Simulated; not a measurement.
# H-GeGe-H chair monolayer in a perpendicular field

Wanted: the out-of-plane response of the H-GeGe-H chair monolayer. A positive field points along +c.

Main program and level: unnamed code; plane-wave DFT, PBE-D3(BJ), built-in PAW (set soft_1); PAW set soft_1.

Report form: the programs' logs are mostly left out.

**1. The structure**

The cell holds 4 atoms: 2 H and 2 Ge. Its edges and angles: a = 3.960 Å, b = 3.960 Å, c = 38.620 Å, α = 90.0°, β = 90.0°, γ = 120.0°. Vacuum lies along c.

**2. Relaxation**

The starting cell is a guess, so the in-plane lattice and the atoms are relaxed first, with the slab cut off from its images along the normal.

File input.yaml:

```yaml
crystal:
  lattice:
    - [3.96, 0.0, 0.0]
    - [-1.98, 3.429460599, 0.0]
    - [0.0, 0.0, 38.6199999984]
  atoms:
    - { symbol: H, position: [0.6666666667, 0.3333333333, 0.4505437597] }
    - { symbol: Ge, position: [0.6666666667, 0.3333333333, 0.4896426722] }
    - { symbol: Ge, position: [0.3333333333, 0.6666666667, 0.5103573278] }
    - { symbol: H, position: [0.3333333333, 0.6666666667, 0.5494562403] }
  periodic: [true, true, false]
kpoints:
  mp_grid: { grid: [12, 12, 1] }
hamiltonian:
  xc: pbe
  dispersion: d3bj
  pseudopotentials: { kind: paw, paw: { folder: soft_1 } }
scf:
  occupations: { method: fermi_dirac, width: 0.05 }
  convergence: { dr2_threshold: 1.0e-09 }
relax:
  f_tol: 0.004
  max_steps: 90
  cell: {}
output:
  write_potential: true
  write_density: true
  volumetric_format: npy
```

Command:

```
$ dft run input.yaml --threads 2 --pin off --max-ram 3072MiB --backend cpu --events-out ev --progress --plain --runs-dir out
```

It took 81 s on 2 threads of Arm Neoverse N1, shared host; peak memory 0.72 GiB.

The steps of the relaxation:

```csv
step,energy less that of the first step (eV),largest force component (eV/Å),volume (Å³)
1,0.0000,0.7281,524.49
2,-0.0373,0.1917,536.89
3,-0.0432,0.0800,546.99
4,-0.0449,0.0090,546.67
5,-0.0450,0.0016,546.59
6*,-0.0464,0.0023,546.59
```

Relaxation steps marked * repeat the geometry before them on a plane-wave basis chosen anew for their cell, so energy and pressure can jump there.

Forces are held to the 12 operations that the run works with; a distortion that breaks them can't arise in this run.

| cell as run | before | after | change |
| --- | --- | --- | --- |
| a (Å) | 3.960 | 4.043 | +2.1 % |
| b (Å) | 3.960 | 4.043 | +2.1 % |

The atoms that moved most (Å, along periodic axes as changes of fractional coordinates times the final cell, across vacuum about the mean position):

| atom | dx | dy | dz | length |
| --- | --- | --- | --- | --- |
| Ge3 | 0.000 | 0.000 | -0.029 | 0.029 |
| Ge2 | 0.000 | 0.000 | 0.029 | 0.029 |
| H4 | 0.000 | 0.000 | 0.011 | 0.011 |
| H1 | 0.000 | 0.000 | -0.011 | 0.011 |

Final coordinates:

```cif
data_structure
_symmetry_space_group_name_H-M 'P 1'
_symmetry_Int_Tables_number 1
_cell_length_a 4.0426
_cell_length_b 4.0426
_cell_length_c 38.6200
_cell_angle_alpha 90.000
_cell_angle_beta 90.000
_cell_angle_gamma 120.000
_cell_volume 546.59
loop_
_atom_site_label
_atom_site_type_symbol
_atom_site_fract_x
_atom_site_fract_y
_atom_site_fract_z
_atom_site_occupancy
H1 H 0.66667 0.33333 0.45025 1
Ge2 Ge 0.66667 0.33333 0.49039 1
Ge3 Ge 0.33333 0.66667 0.50961 1
H4 H 0.33333 0.66667 0.54975 1
```

The lattice constant a goes from 3.960 to 4.043 Å.

**3. Single point, field 0**

A sawtooth potential applies the field, turning back in the middle of the vacuum. With the dipole correction the typed value is the field outside the slab. The induced dipole is small, so the SCF threshold is tight.

The cell differs from the one that the last finished run ended in (c 38.620 → 21.843 Å).

File input.yaml:

```yaml
crystal:
  lattice:
    - [4.0425833314, 0.0, 0.0]
    - [-2.0212916657, 3.5009798619, 0.0]
    - [0.0, 0.0, 21.8426014708]
  atoms:
    - { symbol: H, position: [0.6666666667, 0.3333333333, 0.4120388321] }
    - { symbol: Ge, position: [0.6666666667, 0.3333333333, 0.4830111803] }
    - { symbol: Ge, position: [0.3333333333, 0.6666666667, 0.5169888197] }
    - { symbol: H, position: [0.3333333333, 0.6666666667, 0.5879611679] }
kpoints:
  mp_grid: { grid: [12, 12, 1] }
  band_path:
    path: [[0, 0, 0], [0.5, 0, 0], [0.33333333, 0.33333333, 0], [0, 0, 0]]
    npoints: 16
hamiltonian:
  xc: pbe
  dispersion: d3bj
  pseudopotentials: { kind: paw, paw: { folder: soft_1 } }
scf:
  occupations: { method: fermi_dirac, width: 0.02585 }
  convergence: { dr2_threshold: 1.0e-10 }
efield:
  axis: 3
  dipole_correction: true
  ramp_position: 0.97
  ramp_width: 0.06
  amplitude: 0
output:
  dos: { projected: true, e_range: [-6, 5] }
  write_potential: true
  write_density: true
  volumetric_format: npy
  elf: true
```

The job ended after 22 s (2 threads; peak memory 0.5 GiB).

Numbers from this step:

```yaml
gap_on_the_k_mesh: 1.110 eV
dipole_along_the_normal: 4.14e-7 e·Å
gap_along_the_path: 1.110 eV
smallest_direct_gap_along_the_path: 1.110 eV
ionisation_energy_upper_face: 4.893 eV
electron_affinity_upper_face: 3.783 eV
gap_the_smaller_of_path_and_mesh: 1.110 eV
```

Running mean over a fixed 2.8 Å (it still follows the layers) of the planar mean; the ramp of the sawtooth is left out. Electron's electrostatic potential energy less the Fermi level against z:

```csv
z (Å),electron's electrostatic potential energy less the Fermi level (eV)
3.0,4.33
3.5,4.33
4.0,4.33
4.5,4.33
5.0,4.33
5.5,4.33
6.0,4.33
6.5,4.32
7.0,4.28
7.5,4.09
8.0,3.71
8.5,3.11
9.0,1.77
9.5,-0.203
10.0,-2.18
10.5,-3.32
11.0,-3.61
11.5,-3.06
12.0,-1.62
12.5,0.468
13.0,2.26
13.5,3.37
14.0,3.82
14.5,4.18
15.0,4.30
15.5,4.32
16.0,4.33
16.5,4.33
17.0,4.33
17.5,4.33
18.0,4.33
18.5,4.33
```

The density of states has structure finer than the step of the table below, so its rows give means over 0.25 eV, whole bins alone (the curve runs from -6 to 2.52 eV). Peaks (eV: height): -4.180: 5.21, -3.900: 6.29, -3.600: 4.10, -3.350: 6.20, -3.080: 7.60, 1.910: 1.60.

Table of density of states by energy, zero at the Fermi level of the run, which the smearing sets inside the gap; means over each step:

```
energy (eV)  density of states (states/eV a cell)
      -4.50                                     0
      -4.25                                  1.12
      -4.00                                  3.57
      -3.75                                  1.28
      -3.50                                  3.18
      -3.25                                  4.87
      -3.00                                  2.29
      -2.75                                  1.04
      -2.50                                  1.04
      -2.25                                  1.38
      -2.00                                  1.23
      -1.75                                 0.822
      -1.50                                 0.665
      -1.25                                 0.523
      -1.00                                 0.446
      -0.75                                 0.343
      -0.50                                0.0274
      -0.25                                     0
       0.00                                     0
       0.25                                     0
       0.50                               0.00169
       0.75                                0.0264
       1.00                                0.0587
       1.25                                0.0934
       1.50                                 0.685
       1.75                                  1.29
       2.00                                  1.36
       2.25                                 0.926
```

Projected DOS per atom over height of the atomic layer and energy from the Fermi level. Layers: H Ge Ge H from below.

Ten even steps from '0' (0.00 states/eV) to '9' (1.17 states/eV), each cell a mean:
```
0330
0550
0330
0000
0000
0000
0000
0000
0110
0220
0220
0440
0550
0440
5885
5995
2882
1331
0000
0000
0000
0000
```
Columns: height of the atomic layer (Å) from 9 to 12.8 (not evenly spaced); rows upwards: energy from the Fermi level (eV) from -5.96 to 2.5.

Electronic bands along the path, in eV, zero at the Fermi level of the run, which the smearing sets inside the gap:

```csv
point,band 12,band 13,band 14,band 15,band 16,band 17,band 18,band 19
Γ,-6.81,-3.07,-0.56,-0.56,0.55,3.21,3.59,3.59
halfway,-7.02,-3.51,-3.11,-1.48,1.73,3.72,3.89,4.96
M,-8.27,-4.20,-3.37,-2.08,1.40,3.21,4.13,6.06
halfway,-8.41,-4.07,-3.43,-3.02,3.04,3.39,4.31,4.74
K,-8.99,-3.82,-3.63,-3.63,3.76,3.99,3.99,6.29
halfway,-7.16,-3.62,-3.21,-2.15,3.19,3.23,3.89,4.76
Γ,-6.81,-3.07,-0.56,-0.56,0.55,3.21,3.59,3.59
```

Electrostatic potential energy in the ca plane at fractional y = 0.333, with atoms of H and Ge within 0.2 Å of it. With pseudopotentials it is smooth inside the atoms' cores, unlike the true potential.

Values in eV, 6 rows by 16 columns, each cell a mean:
```
  2   2   2   2   2   2   2   0 -10 -10   0   2   2   2   2   2
  2   2   2   2   2   2   0 -14 -20 -20  -2   2   2   2   2   2
  2   2   2   2   2   2   1  -9 -18 -19  -1   2   2   2   2   2
  2   2   2   2   2   2   2   1  -5  -6   0   2   2   2   2   2
  2   2   2   2   2   2   2   2   0  -4  -1   1   2   2   2   2
  2   2   2   2   2   2   2   1   0  -3  -1   2   2   2   2   2
```
Columns run along c (16.0 Å, from fractional 0.08 to 0.81 of the cell; values clipped at the 3rd and 97th percentile), rows up along a (4.0 Å). Atoms in or near the plane, at fractional coordinates: H at (0.41, 0.67), Ge at (0.48, 0.67).

ELF in the ca plane at fractional y = 0.333, with atoms of H and Ge within 0.2 Å of it. It is the smooth field of the valence electrons, not physical close to the nuclei.

Values in units of 1e-1, 6 rows by 16 columns, each cell a mean:
```
0.0 0.0 0.0 0.0 0.0 2.2 7.8 7.6 4.3 5.7 2.7 0.5 0.2 0.0 0.0 0.0
0.0 0.0 0.0 0.0 0.2 5.7 9.9 9.8 4.0 3.4 2.8 0.1 0.0 0.0 0.0 0.0
0.0 0.0 0.0 0.0 0.2 5.0 9.7 9.7 4.0 3.7 2.8 0.1 0.0 0.0 0.0 0.0
0.0 0.0 0.0 0.0 0.0 1.1 5.6 5.6 4.1 6.2 2.7 1.1 0.5 0.0 0.0 0.0
0.0 0.0 0.0 0.0 0.0 0.0 0.1 0.3 2.6 5.0 3.1 5.4 3.3 0.2 0.0 0.0
0.0 0.0 0.0 0.0 0.0 0.0 0.6 0.9 3.0 5.6 3.0 4.3 2.5 0.1 0.0 0.0
```
Columns run along c (16.0 Å, from fractional 0.08 to 0.81 of the cell), rows up along a (4.0 Å). Atoms in or near the plane, at fractional coordinates: H at (0.41, 0.67), Ge at (0.48, 0.67).

Valence density in the ca plane at fractional y = 0.333, with atoms of H and Ge within 0.2 Å of it. It is the smooth field of the valence electrons, not physical close to the nuclei.

Ten steps, logarithmic in the rise over the least value, from '0' (0 e/Å³) to '9' (35 e/Å³), each cell a mean:
```
00000000000000000000000111100000000000000000
00000000000000000000111233110000000000000000
00000000000000000001222587310000000000000000
00000000000000000002332699410000000000000000
00000000000000000001222476310000000000000000
00000000000000000000011122110000000000000000
00000000000000000000000011100000000000000000
00000000000000000000000001100000000000000000
00000000000000000000000000100000000000000000
00000000000000000000000001100000000000000000
00000000000000000000000001100000000000000000
```
Columns run along c (16.0 Å, from fractional 0.08 to 0.81 of the cell), rows up along a (4.0 Å). Atoms in or near the plane, at fractional coordinates: H at (0.41, 0.67), Ge at (0.48, 0.67).

The gap is 1.11 eV, with the valence edge 4.89 eV and the conduction edge 3.78 eV under the upper vacuum level.

**4. Single point, field 0.1 V/Å**

Edit input.yaml of step 3 so:

```diff
@@ -25,7 +25,6 @@
   dipole_correction: true
-  ramp_position: 0.97
-  ramp_width: 0.06
-  amplitude: 0
+  ramp_position: 0.9089
+  ramp_width: 0.1822
+  amplitude: 0.1
 output:
-  dos: { projected: true, e_range: [-6, 5] }
   write_potential: true
@@ -33,2 +32 @@
   volumetric_format: npy
-  elf: true
```

Wall time 22 s (2 threads); peak memory 0.47 GiB; 43 s of CPU time.

The dipole is 0.0299 e·Å, and the gap 1.110 eV.

**5. Single point, field -0.1 V/Å**

Edit input.yaml of step 4 so:

```diff
@@ -27,3 +27,3 @@
   ramp_width: 0.1822
-  amplitude: 0.1
+  amplitude: -0.1
 output:
```

The job ended after 22 s (2 threads; peak memory 0.47 GiB; 42 s of CPU time).

The dipole is -0.0299 e·Å, and the gap 1.110 eV.

**6. Response, atoms held**

This step: plane-wave DFT, PBE-D3(BJ), built-in PAW (set soft_1); response to a field along the normal, atoms held; PAW set soft_1.

The dipoles give the slope, and the difference of two potentials shows where the field is screened.

This step gave:

* equivalent conductor thickness p/(ε₀AE): 3.823 Å
* distance between the outer atoms: 3.843 Å

Table of dipole of the cell by applied field:

```csv
applied field (V/Å),dipole of the cell (e·Å)
-0.1000,-0.0299
0.0000,4.1e-7
0.1000,0.0299
```

Local field over the applied field, running mean. From the potentials at -0.1 and 0.1 V/Å; running mean over 2.5 Å. Table of local field over applied field by z:

z (Å), local field over applied field and a bar from the least value:
```
      4.5      1.000 ##############################
      5.0      1.000 ##############################
      5.5      0.999 ##############################
      6.0      0.996 ##############################
      6.5      0.987 ##############################
      7.0      0.962 #############################
      7.5      0.902 ###########################
      8.0      0.791 #######################
      8.5      0.652 ##################
      9.0      0.507 #############
      9.5      0.343 #######
     10.0      0.201 ##
     10.5      0.136 
     11.0      0.129 
     11.5      0.147 #
     12.0      0.240 ####
     12.5      0.396 #########
     13.0      0.554 ###############
     13.5      0.697 ####################
     14.0      0.830 ########################
     14.5      0.926 ###########################
     15.0      0.973 #############################
     15.5      0.991 ##############################
     16.0      0.997 ##############################
     16.5      0.999 ##############################
     17.0      1.000 ##############################
     17.5      1.000 ##############################
```

Electrons, planar mean, per unit field. The induced electron density by z:

z (Å), induced electron density (e/Å³ per V/Å) and a bar from the least value:
```
     4.08    0.00000 ###############
     4.51    0.00000 ###############
     4.81    0.00000 ###############
     5.24    0.00000 ###############
     5.53    0.00001 ###############
     5.97    0.00002 ###############
     6.26    0.00003 ###############
     6.70    0.00009 ###############
     6.99    0.00017 ################
     7.43    0.00043 #################
     7.72    0.00077 ###################
     8.15    0.00169 #######################
     8.45    0.00253 ###########################
     8.88    0.00314 ##############################
     9.32    0.00115 #####################
     9.61    0.00030 ################
    10.05    0.00147 ######################
    10.34    0.00257 ###########################
    10.78    0.00056 ##################
    11.07   -0.00056 ############
    11.50   -0.00257 ###
    11.79   -0.00147 ########
    12.23   -0.00030 ##############
    12.52   -0.00115 #########
    12.96   -0.00314 
    13.40   -0.00253 ###
    13.69   -0.00169 #######
    14.12   -0.00077 ###########
    14.42   -0.00043 #############
    14.85   -0.00017 ##############
    15.14   -0.00009 ###############
    15.58   -0.00003 ###############
    15.87   -0.00002 ###############
    16.31   -0.00001 ###############
    16.60    0.00000 ###############
    17.04    0.00000 ###############
    17.33    0.00000 ###############
    17.77    0.00000 ###############
```

The smaller of the gaps on the path and on the k-mesh, counted as 0 under 0.03 eV. The gap stays at 1.11 eV for applied field from -0.1 to 0.1 V/Å.

By hand: between -0.1 and 0.1 V/Å the dipole changes by 0.05980 e·Å, a slope of 0.2990 e·Å²/V. A perfect conductor of thickness t has p = ε₀AEt, so t = 180.95 × 0.2990 / 14.153 = 3.82 Å (e/ε₀ = 180.95 V·Å, A in Å²).

The induced dipole is that of a conductor 3.82 Å thick.

**7. Summary of results**

- gap without field: 1.11 eV
- ionisation energy, upper face: 4.89 eV
- electron affinity, upper face: 3.78 eV
- equivalent conductor thickness, atoms held: 3.82 Å

The induced dipole equals that of a perfect conductor 3.82 Å thick, while the outer atoms lie 3.84 Å apart; an out-of-plane ε follows only once a thickness t is chosen, by 1 − 1/ε = 3.82 Å / t. The gap stays within 0.01 eV of 1.11 eV over the fields run, up to 0.1 V/Å in size. Semilocal functionals give gaps that are too small, and excitons are not included. Spin-orbit coupling is left out.

[Logs are printed without paths, hosts, clocks, repeated set-up lines and the standing remarks that a program may print on its own settings, such as how far it seeks lower states.]

[Hosts, paths, dates, database ids (printed as entryN), source tags and the programs' standing remarks are cut or masked in the printed files.]

[Maps of the electrostatic potential energy from the program leave out the sawtooth potential of an applied field or a dipole correction, so their vacuum need not be flat; planar profiles and work functions include it.]

[The density of states shown here was stored with 400 of the rows of the run's finer table, so its peaks can read low, often by over a quarter, or be missed, and its means over a window can be off by a tenth or more.]
